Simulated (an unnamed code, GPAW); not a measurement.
**Cl-GeGe-Cl chair bilayer, AA: simulated STM images**

What would a tunnelling microscope show on Cl-GeGe-Cl chair bilayer, AA?

Main program and level: GPAW 26.7.0 and the unnamed code; unnamed-code plane waves; layer without images along its normal, relaxation of atoms and in-plane cell, with D3(BJ) dispersion, in the first sound run; inputs show where later runs differ.

### 1. Starting point

The cell holds 8 atoms: 4 Cl and 4 Ge. Cell: a = 3.960 Å, b = 3.960 Å, c = 31.580 Å, α = 90.0°, β = 90.0°, γ = 120.0°. Regions: layer 1: Cl-GeGe-Cl chair, 4 atoms (2 Cl and 2 Ge); layer 2: Cl-GeGe-Cl chair, 4 atoms (2 Cl and 2 Ge). Vacuum lies along c.

### 2. Relaxing the atoms

The atoms are relaxed first, since the surface dipole, and with it the work function, follows the positions of the outer layers.

input.yaml reads:

```yaml
crystal:
  lattice:
    - [3.96, 0.0, 0.0]
    - [-1.98, 3.429460599, 0.0]
    - [0.0, 0.0, 31.5800000011]
  atoms:
    - { symbol: Cl, position: [0.6666666667, 0.3333333333, 0.2849905003] }
    - { symbol: Ge, position: [0.6666666667, 0.3333333333, 0.3552881571] }
    - { symbol: Ge, position: [0.3333333333, 0.6666666667, 0.380620646] }
    - { symbol: Cl, position: [0.3333333333, 0.6666666667, 0.4509183027] }
    - { symbol: Cl, position: [0.6666666667, 0.3333333333, 0.5490816973] }
    - { symbol: Ge, position: [0.6666666667, 0.3333333333, 0.619379354] }
    - { symbol: Ge, position: [0.3333333333, 0.6666666667, 0.6447118429] }
    - { symbol: Cl, position: [0.3333333333, 0.6666666667, 0.7150094997] }
  periodic: [true, true, false]
kpoints:
  mp_grid: { grid: [9, 9, 1] }
hamiltonian:
  xc: pbe
  dispersion: d3bj
scf:
  occupations: { method: fermi_dirac, width: 0.05 }
relax:
  f_tol: 0.01
  max_steps: 90
  cell: {}
```

On the command line:

```sh
$ dft run input.yaml --threads 4 --pin off --max-ram 8192MiB --backend cpu --events-out ev --progress --plain --runs-dir out
```

Numbers of over 12 decimals in the logs are rounded to 6 here.

What it wrote:

```text
Warning: crystal.periodic: the lattice vector that does not repeat stood 0.000° off the slab's normal, 31.580 Å along it as the deck builds it. The run solves the slab on a vector along the normal, 50.960 Å long, with every atom where it was (on the deck's vector they left 18.00 Å outside them, and the widest stretch free of ions among them is 3.10 Å). A fractional position that the run reports is one of the run's ce [...]
crystal.periodic: the lattice vector that does not repeat stood 0.000° off the slab's normal, 31.580 Å along it as the deck builds it. The run solves the slab on a vector along the normal, 50.960 Å long, with every atom where it was (on the deck's vector they left 18.00 Å outside them, and the widest stretch free of ions among them is 3.10 Å). A fractional position that the run reports is one of the run's cell, which [...]
Engine: dft, x86_64-unknown-linux-gnu
Pseudopotentials: kind: paw
Pseudopotential: Cl, paw, valence charge 7, recommended cutoff 420 eV (normal), Cl.paw
Pseudopotential: Ge, paw, valence charge 14, recommended cutoff 420 eV (normal), Ge.paw
Functional definition: PBE
  parameter kappa = 0.804
  parameter beta = 0.066725
  exchange = pbe_x(kappa = kappa, mu = beta*pi^2/3)
  correlation = pbe_c(beta = beta)
Crystal: 8 atoms, lattice volume = 692.071 Å³
Basis set: ecut = 420 eV, 13683 PW (Γ), exchange–correlation on 54×54×720 points (8 copies of the dense FFT grid, shifted against one another)
Bands: 51, of which v1, the nominal top of the filled ones, is band 42 counted from 1 (41 counted from 0)
Symmetry: 12 space group operations
Space group: P-3m1 (ITA 164), of the structure as read, at distance tolerance 8.8e-5 Å
k-points: 12 of 81
Non-local potential: Cl, projectors of the file, l = 0: 2, l = 1: 2, l = 2: 2
Non-local potential: Ge, projectors of the file, l = 0: 2, l = 1: 2, l = 2: 3, l = 3: 1
PAW form: soft (Blöchl's): semilocal exchange-correlation on the pseudo side does not see the compensation charge
PAW one-centre angular grid: Cl, 110 points (default); XC on 64 Gauss nodes
PAW one-centre angular grid: Ge, 590 points (default); XC on 64 Gauss nodes
Initial density: superposition of atomic densities (neutral atoms: chi_scale 0, normalization atom), corrected by the library's trained network
Initial wavefunctions: pseudopotential atomic-orbital guess
Functional: x = pbe(κ = 0.804, μ = 0.219515), c = pbe(β = 0.066725)
SCF iter   1: F=—  HF=-21503.392586 eV  |F-HF|=—  |Δ(HF+E_count)|=         —  Δρ=1.40e-3  dr2=5.44e-2  ethr=1.77e-3  ⟨swp⟩=11.4  Hψ=3299  notcnv=0  defer=7
preconditioner: auto → Resta (q_TF=auto, 1.920 Å⁻¹)  ε∞=1.9  [insulator: Δε(μ)=0.896 eV  Ē_g=10.031 eV  σ=0.050 eV  W_gap=1.00  n_scr=84 (ndim 8)  ℏωp=9.4 eV  f_vac=0.678  D(μ)=0.00/eV (n_scr^D=0)  ε∞_Penn≈1.9  vacuum switching on, ρ_ref=7.3e-3 e/Å³]
SCF iter   2: F=—  HF=-21503.378920 eV  |F-HF|=—  |Δ(HF+E_count)|=   1.37e-2  Δρ=9.44e-4  dr2=1.15e-2  ethr=6.48e-5  ⟨swp⟩=3.2  Hψ=1408  notcnv=0  defer=34
SCF iter   3: F=—  HF=-21503.376615 eV  |F-HF|=—  |Δ(HF+E_count)|=   2.31e-3  Δρ=3.38e-4  dr2=1.99e-3  ethr=1.37e-5  ⟨swp⟩=3.8  Hψ=1257  notcnv=0  defer=34
SCF iter   4: F=—  HF=-21503.376603 eV  |F-HF|=—  |Δ(HF+E_count)|=   1.15e-5  Δρ=2.20e-4  dr2=1.53e-3  ethr=2.37e-6  ⟨swp⟩=3.2  Hψ=1228  notcnv=0  defer=34
SCF iter   5: F=—  HF=-21503.376426 eV  |F-HF|=—  |Δ(HF+E_count)|=   1.77e-4  Δρ=7.09e-5  dr2=3.06e-5  ethr=1.83e-6  ⟨swp⟩=2.1  Hψ=652  notcnv=0  defer=34
SCF iter   6: F=—  HF=-21503.376400 eV  |F-HF|=—  |Δ(HF+E_count)|=   2.64e-5  Δρ=4.52e-5  dr2=9.88e-6  ethr=3.65e-8  ⟨swp⟩=3.0  Hψ=1322  notcnv=0  defer=34
SCF iter   7: F=—  HF=-21503.376392 eV  |F-HF|=—  |Δ(HF+E_count)|=   7.98e-6  Δρ=1.55e-5  dr2=1.31e-6  ethr=1.18e-8  ⟨swp⟩=2.1  Hψ=1099  notcnv=0  defer=34
SCF iter   8: F=—  HF=-21503.376392 eV  |F-HF|=—  |Δ(HF+E_count)|=   2.76e-8  Δρ=4.93e-6  dr2=1.65e-7  ethr=1.56e-9  ⟨swp⟩=3.0  Hψ=1294  notcnv=0  defer=34
SCF iter   9: F=-21503.376392 eV  HF=-21503.376392 eV  |F-HF|=1.54e-8  |Δ(HF+E_count)|=   7.22e-8  Δρ=1.57e-6  dr2=1.84e-8  ethr=1.19e-10  ⟨swp⟩=5.8  Hψ=2479  notcnv=0
SCF 1 converged in 9 iterations: F = -21503.376392 eV  dr2 = 1.84e-8
  greatest PAW one-centre occupation: 0.998 electrons in one spin orbital (limit 2), on the Ge atom at site 6 (counted from 0), in its partial waves of l = 2
relax step   1: F+E_penalty+E_count = -21503.37639166 eV  Δ(F+E_penalty+E_count) = +0.000e0 eV  max|allowed force component| = 7.402e-1 eV/Å  Δτ_max = 0.0000 Å  P = +5.228 N/m  Ω = 692.071 Å³  fix = [c, alpha, beta]  reactions: c +0.000 N/m  (9 SCF iters, dr2 threshold 1.00e-7 eV, accepted)
Crystal: 8 atoms, lattice volume = 742.759 Å³
Basis set: ecut = 420 eV, 14403 PW (Γ), exchange–correlation on 54×54×720 points (8 copies of the dense FFT grid, shifted against one another)
Initial density: handed on by an earlier stage of this run
Initial wavefunctions: those handed on with the density
iter 1 solved again at ethr=2.41e-4 eV; its pass at ethr=3.10e-3 eV (dr2=2.02e-1 eV) is discarded
SCF iter   1: F=—  HF=-21503.649881 eV  |F-HF|=—  |Δ(HF+E_count)|=         —  Δρ=6.60e-3  dr2=2.05e-1  ethr=2.41e-4  ⟨swp⟩=3.5  Hψ=3964  notcnv=0
preconditioner: auto → LDOS  [insulator: Δε(μ)=0.261 eV  Ē_g=10.209 eV  σ=0.050 eV  W_gap=0.86  n_scr=96 (ndim 8)  ℏωp=9.0 eV  f_vac=0.690  D(μ)=0.17/eV (n_scr^D=2)  ε∞_Penn≈1.8  β→1.0]
SCF iter   2: F=—  HF=-21503.662336 eV  |F-HF|=—  |Δ(HF+E_count)|=   1.25e-2  Δρ=3.43e-3  dr2=1.92e-1  ethr=2.41e-4  ⟨swp⟩=4.5  Hψ=1285  notcnv=0
SCF iter   3: F=—  HF=-21503.618720 eV  |F-HF|=—  |Δ(HF+E_count)|=   4.36e-2  Δρ=1.29e-3  dr2=5.37e-2  ethr=2.28e-4  ⟨swp⟩=4.1  Hψ=1268  notcnv=0  defer=29
SCF iter   4: F=—  HF=-21503.609422 eV  |F-HF|=—  |Δ(HF+E_count)|=   9.30e-3  Δρ=3.88e-4  dr2=1.69e-3  ethr=6.39e-5  ⟨swp⟩=3.0  Hψ=975  notcnv=0  defer=37
SCF iter   5: F=—  HF=-21503.608816 eV  |F-HF|=—  |Δ(HF+E_count)|=   6.05e-4  Δρ=9.10e-5  dr2=1.32e-4  ethr=2.01e-6  ⟨swp⟩=2.8  Hψ=944  notcnv=0  defer=37
SCF iter   6: F=—  HF=-21503.608685 eV  |F-HF|=—  |Δ(HF+E_count)|=   1.31e-4  Δρ=2.78e-5  dr2=5.16e-6  ethr=1.57e-7  ⟨swp⟩=2.6  Hψ=1066  notcnv=0  defer=37
SCF iter   7: F=-21503.608687 eV  HF=-21503.608687 eV  |F-HF|=4.48e-7  |Δ(HF+E_count)|=   1.61e-6  Δρ=9.48e-6  dr2=3.66e-7  ethr=9.52e-10  ⟨swp⟩=6.6  Hψ=2750  notcnv=0
SCF 2 converged in 7 iterations: F = -21503.608687 eV  dr2 = 3.66e-7
[...]
SCF iter   4: F=—  HF=-21503.664240 eV  |F-HF|=—  |Δ(HF+E_count)|=   1.28e-2  Δρ=5.75e-4  dr2=5.73e-3  ethr=1.05e-4  ⟨swp⟩=3.2  Hψ=944  notcnv=0  defer=39
SCF iter   5: F=—  HF=-21503.662519 eV  |F-HF|=—  |Δ(HF+E_count)|=   1.72e-3  Δρ=1.13e-4  dr2=2.19e-4  ethr=6.83e-6  ⟨swp⟩=2.9  Hψ=925  notcnv=0  defer=39
SCF iter   6: F=—  HF=-21503.662544 eV  |F-HF|=—  |Δ(HF+E_count)|=   2.44e-5  Δρ=2.86e-5  dr2=7.74e-6  ethr=2.61e-7  ⟨swp⟩=3.4  Hψ=1260  notcnv=0  defer=39
SCF iter   7: F=-21503.662547 eV  HF=-21503.662546 eV  |F-HF|=7.59e-7  |Δ(HF+E_count)|=   2.11e-6  Δρ=9.96e-6  dr2=5.70e-7  ethr=9.52e-10  ⟨swp⟩=4.8  Hψ=3347  notcnv=0
SCF 3 converged in 7 iterations: F = -21503.662547 eV  dr2 = 5.70e-7
relax step   3: F+E_penalty+E_count = -21503.66254660 eV  Δ(F+E_penalty+E_count) = -5.386e-2 eV  max|allowed force component| = 1.553e-1 eV/Å  Δτ_max = 0.1825 Å  P = -0.722 N/m  Ω = 765.829 Å³  energy of the carried Pulay correction = -1.881e-3 eV  fix = [c, alpha, beta]  reactions: c -0.000 N/m  (7 SCF iters, dr2 threshold 8.00e-7 eV, accepted)
[...]
relax step   4: F+E_penalty+E_count = -21503.67274342 eV  Δ(F+E_penalty+E_count) = -1.020e-2 eV  max|allowed force component| = 1.335e-2 eV/Å  Δτ_max = 0.0480 Å  P = -0.143 N/m  Ω = 759.819 Å³  energy of the carried Pulay correction = -1.735e-3 eV  fix = [c, alpha, beta]  reactions: c -0.000 N/m  (6 SCF iters, dr2 threshold 8.00e-7 eV, accepted)
[...]
relax step   5: F+E_penalty+E_count = -21503.67311722 eV  Δ(F+E_penalty+E_count) = -3.738e-4 eV  max|allowed force component| = 1.000e-2 eV/Å  Δτ_max = 0.0228 Å  P = -0.008 N/m  Ω = 758.144 Å³  energy of the carried Pulay correction = -1.694e-3 eV  fix = [c, alpha, beta]  reactions: c -0.000 N/m  (8 SCF iters, dr2 threshold 1.11e-8 eV, accepted)
[...]
relax step   6: F+E_penalty+E_count = -21503.67313564 eV  Δ(F+E_penalty+E_count) = -1.842e-5 eV  max|allowed force component| = 8.760e-3 eV/Å  Δτ_max = 0.0031 Å  P = +0.002 N/m  Ω = 757.775 Å³  energy of the carried Pulay correction = -1.685e-3 eV  fix = [c, alpha, beta]  reactions: c +0.000 N/m  (6 SCF iters, dr2 threshold 6.25e-9 eV, accepted)
Basis set: ecut = 420 eV, 14595 PW (Γ), exchange–correlation on 60×60×720 points (8 copies of the dense FFT grid, shifted against one another)
Initial wavefunctions: pseudopotential atomic-orbital guess (no wavefunctions were taken with the density)
iter 1 solved again at ethr=5.46e-7 eV; its pass at ethr=3.10e-3 eV (dr2=4.58e-4 eV) is discarded
SCF iter   1: F=—  HF=-21503.555869 eV  |F-HF|=—  |Δ(HF+E_count)|=         —  Δρ=7.90e-4  dr2=1.33e-4  ethr=5.46e-7  ⟨swp⟩=4.8  Hψ=5169  notcnv=0
preconditioner: auto → LDOS  [insulator: Δε(μ)=0.160 eV  Ē_g=10.057 eV  σ=0.050 eV  W_gap=0.65  n_scr=96 (ndim 8)  ℏωp=8.9 eV  f_vac=0.693  D(μ)=0.34/eV (n_scr^D=4)  ε∞_Penn≈1.8  β→1.0]
SCF iter   2: F=—  HF=-21503.675805 eV  |F-HF|=—  |Δ(HF+E_count)|=   1.20e-1  Δρ=7.24e-5  dr2=1.02e-4  ethr=1.58e-7  ⟨swp⟩=3.0  Hψ=1181  notcnv=0
SCF iter   3: F=—  HF=-21503.675224 eV  |F-HF|=—  |Δ(HF+E_count)|=   5.81e-4  Δρ=5.28e-5  dr2=3.20e-5  ethr=1.22e-7  ⟨swp⟩=3.8  Hψ=1118  notcnv=0
SCF iter   4: F=—  HF=-21503.675712 eV  |F-HF|=—  |Δ(HF+E_count)|=   4.88e-4  Δρ=1.49e-5  dr2=1.83e-6  ethr=3.81e-8  ⟨swp⟩=2.2  Hψ=817  notcnv=0
SCF iter   5: F=—  HF=-21503.675823 eV  |F-HF|=—  |Δ(HF+E_count)|=   1.11e-4  Δρ=6.83e-6  dr2=1.52e-6  ethr=2.18e-9  ⟨swp⟩=2.8  Hψ=1139  notcnv=0
SCF iter   6: F=—  HF=-21503.675830 eV  |F-HF|=—  |Δ(HF+E_count)|=   7.62e-6  Δρ=2.96e-6  dr2=7.37e-8  ethr=1.81e-9  ⟨swp⟩=1.9  Hψ=699  notcnv=0
SCF iter   7: F=—  HF=-21503.675833 eV  |F-HF|=—  |Δ(HF+E_count)|=   2.51e-6  Δρ=9.22e-7  dr2=7.70e-9  ethr=8.77e-11  ⟨swp⟩=2.9  Hψ=1172  notcnv=0
SCF iter   8: F=—  HF=-21503.675833 eV  |F-HF|=—  |Δ(HF+E_count)|=   6.72e-7  Δρ=2.78e-7  dr2=6.82e-10  ethr=9.17e-12  ⟨swp⟩=3.8  Hψ=1377  notcnv=0
SCF iter   9: F=—  HF=-21503.675833 eV  |F-HF|=—  |Δ(HF+E_count)|=   8.66e-8  Δρ=6.75e-8  dr2=3.81e-11  ethr=1.00e-12  ⟨swp⟩=2.0  Hψ=1122  notcnv=0
SCF iter  10: F=-21503.675833 eV  HF=-21503.675833 eV  |F-HF|=5.46e-11  |Δ(HF+E_count)|=   4.93e-9  Δρ=1.21e-8  dr2=1.66e-12  ethr=1.00e-12  ⟨swp⟩=8.4  Hψ=3442  notcnv=0
SCF 7 converged in 10 iterations: F = -21503.675833 eV  dr2 = 1.66e-12
relax step   7: F+E_penalty+E_count = -21503.67583344 eV  Δ(F+E_penalty+E_count) = -2.698e-3 eV  max|allowed force component| = 8.741e-3 eV/Å  Δτ_max = 0.0000 Å  P = +0.041 N/m  Ω = 757.775 Å³  fix = [c, alpha, beta]  reactions: c +0.000 N/m  stress off target by 4.12e-2 N/m on what of the cell is left free  SCF on the basis re-selected at this cell (its energy is not comparable with the rows above)  (10 SCF iters)
basis re-selected at this cell: Δ(F+E_penalty+E_count) = -2.698e-3 eV, ΔP = +0.040 N/m vs the last step (what re-selecting the basis moved, of the pressure what is left beyond the Pulay correction that the steps carried, after the strain that the cell walked since its last selection, with what the two solves' SCF thresholds leave and, on support functions, any second-order correction that the steps lacked; it is no measure of the basis error at this ecutwfc). The dense FFT grid was sized anew with the basis: this SCF ran on 30×30×360 points, the steps before it on 27×27×360, so part of this shift can come from that change (see relax.cell in the input reference). [rest of the remark cut]
SCF converged after 10 iterations
Free energy (F): -21503.675833 eV
Harris-Foulkes:  -21503.675833 eV  (|F-HF|=5.46e-11)
Internal energy: -21503.672746 eV  (E = F + TS)
E sigma→0 (E₀):  -21503.674290 eV
Entropy (-TS):   -0.003088 eV (-0.386 meV/atom)
Fermi energy:    -6.055747 eV
--- Per-component energies (eV) ---
  E_band       = -1761.339511
  E_kinetic    = 1084.671365
  E_local      = -352535.005458  (includes V_loc(G=0)·N_el)
  E_nonlocal   = 1788.472556
  E_hartree    = 174939.845377
  E_xc         = -727.206471
  E_vxc        = -741.474043  (∫ρ·V_xc dr)
  E_paw        = -10715.961632  (= ΣΔE_a)
  E_vpaw       = -1237.696332  (= ΣTr[D̂ρ^β])
  E_aug_tail   = 0.001641  (compensation charges beyond the density's cutoff)
  E_ewald      = 164662.856815
  E_disp       = -1.346939  (pairwise vdW)
  E_smearing   = -0.003088  (= −TS)
  E_closure    = 0.000000  (closes the sum)
  Σ components = -21503.675833   (vs F -21503.675833, Δ=0.00e0)
--- Forces (eV/Å), atoms counted from 1 ---
  atom   1  Cl     0.00000000    -0.00000000    -0.00537860
  atom   2  Ge     0.00000000    -0.00000000     0.00627097
  atom   3  Ge    -0.00000000     0.00000000    -0.00874133
  atom   4  Cl     0.00000000     0.00000000     0.00706773
  atom   5  Cl    -0.00000000    -0.00000000    -0.00706773
  atom   6  Ge     0.00000000    -0.00000000     0.00874133
  atom   7  Ge    -0.00000000     0.00000000    -0.00627097
  atom   8  Cl     0.00000000     0.00000000     0.00537860
  max |Σ_I F_I| component: 2.60e-18 eV/Å
--- 2D stress c σ (N/m, compression-positive) ---
        0.041192      -0.000000       0.000000
       -0.000000       0.041192      -0.000000
        0.000000      -0.000000       0.000000
  P = ½ c Tr σ = 0.0412 N/m
--- Relaxed structure (6 steps of the walk, 6 accepted, 1 SCFs on fresh bases) ---
  F+E_penalty+E_count = -21503.67583344 eV   max|allowed force component| = 8.741e-3 eV/Å   (the final SCF, on the basis selected at the relaxed cell)
  cell:  # Å, volume = 757.7747 Å³
    - [4.143716, 0, 0]
    - [-2.071858, 3.588564, 0]
    - [0, 0, 50.960000]
  atoms:
    - { symbol: Cl, position: [0.666667, 0.333333, 0.183315] }
    - { symbol: Ge, position: [0.666667, 0.333333, 0.226062] }
    - { symbol: Ge, position: [0.333333, 0.666667, 0.239663] }
    - { symbol: Cl, position: [0.333333, 0.666667, 0.282401] }
    - { symbol: Cl, position: [0.666667, 0.333333, 0.337301] }
    - { symbol: Ge, position: [0.666667, 0.333333, 0.380039] }
    - { symbol: Ge, position: [0.333333, 0.666667, 0.393640] }
    - { symbol: Cl, position: [0.333333, 0.666667, 0.436387] }
```

It took 35 s on 4 threads of Intel Xeon Platinum 8488C (Sapphire Rapids), shared host; peak memory 1.5 GiB.

Relaxation path:

```tsv
step	energy less that of the first step (eV)	largest force component (eV/Å)	volume (Å³)
1	0.0000	0.7401	692.07
2	-0.2323	0.3993	742.76
3	-0.2862	0.1553	765.83
4	-0.2964	0.0134	759.82
5	-0.2967	0.0100	758.14
6	-0.2967	0.0088	757.77
7*	-0.2994	0.0087	757.77
```

Relaxation steps marked * repeat the geometry before them on a plane-wave basis chosen anew for their cell, so energy and pressure can jump there.

The run keeps the 12 symmetry operations that it works with, so distortions that break them were not tested.

```tsv
cell as run	before	after	change
a (Å)	3.960	4.144	+4.6 %
b (Å)	3.960	4.144	+4.6 %
```

The atoms that moved most (Å, along periodic axes as changes of fractional coordinates times the final cell, across vacuum about the mean position):

```tsv
atom	dx	dy	dz	length
Cl1	0.000	0.000	0.342	0.342
Cl8	0.000	0.000	-0.342	0.342
Ge2	0.000	0.000	0.300	0.300
Ge7	0.000	0.000	-0.300	0.300
Ge3	0.000	0.000	0.193	0.193
Ge6	0.000	0.000	-0.193	0.193
Cl5	0.000	0.000	-0.151	0.151
Cl4	0.000	0.000	0.151	0.151
```

This step gave:

```yaml
free_energy: -21503.6758 eV
smearing_term_ts: 0.003088 eV
gap_by_band_count: 0.1598 eV
symmetry_operations: 12
```

The relaxation lowered the energy of the cell by 0.299 eV.

[end of part 1 of 3]

[Logs are printed without paths, hosts, clocks, repeated set-up lines and the standing remarks that a program may print on its own settings, such as how far it seeks lower states.]

[Hosts, paths, dates, database ids (printed as entryN), source tags and the programs' standing remarks are cut or masked in the printed files.]
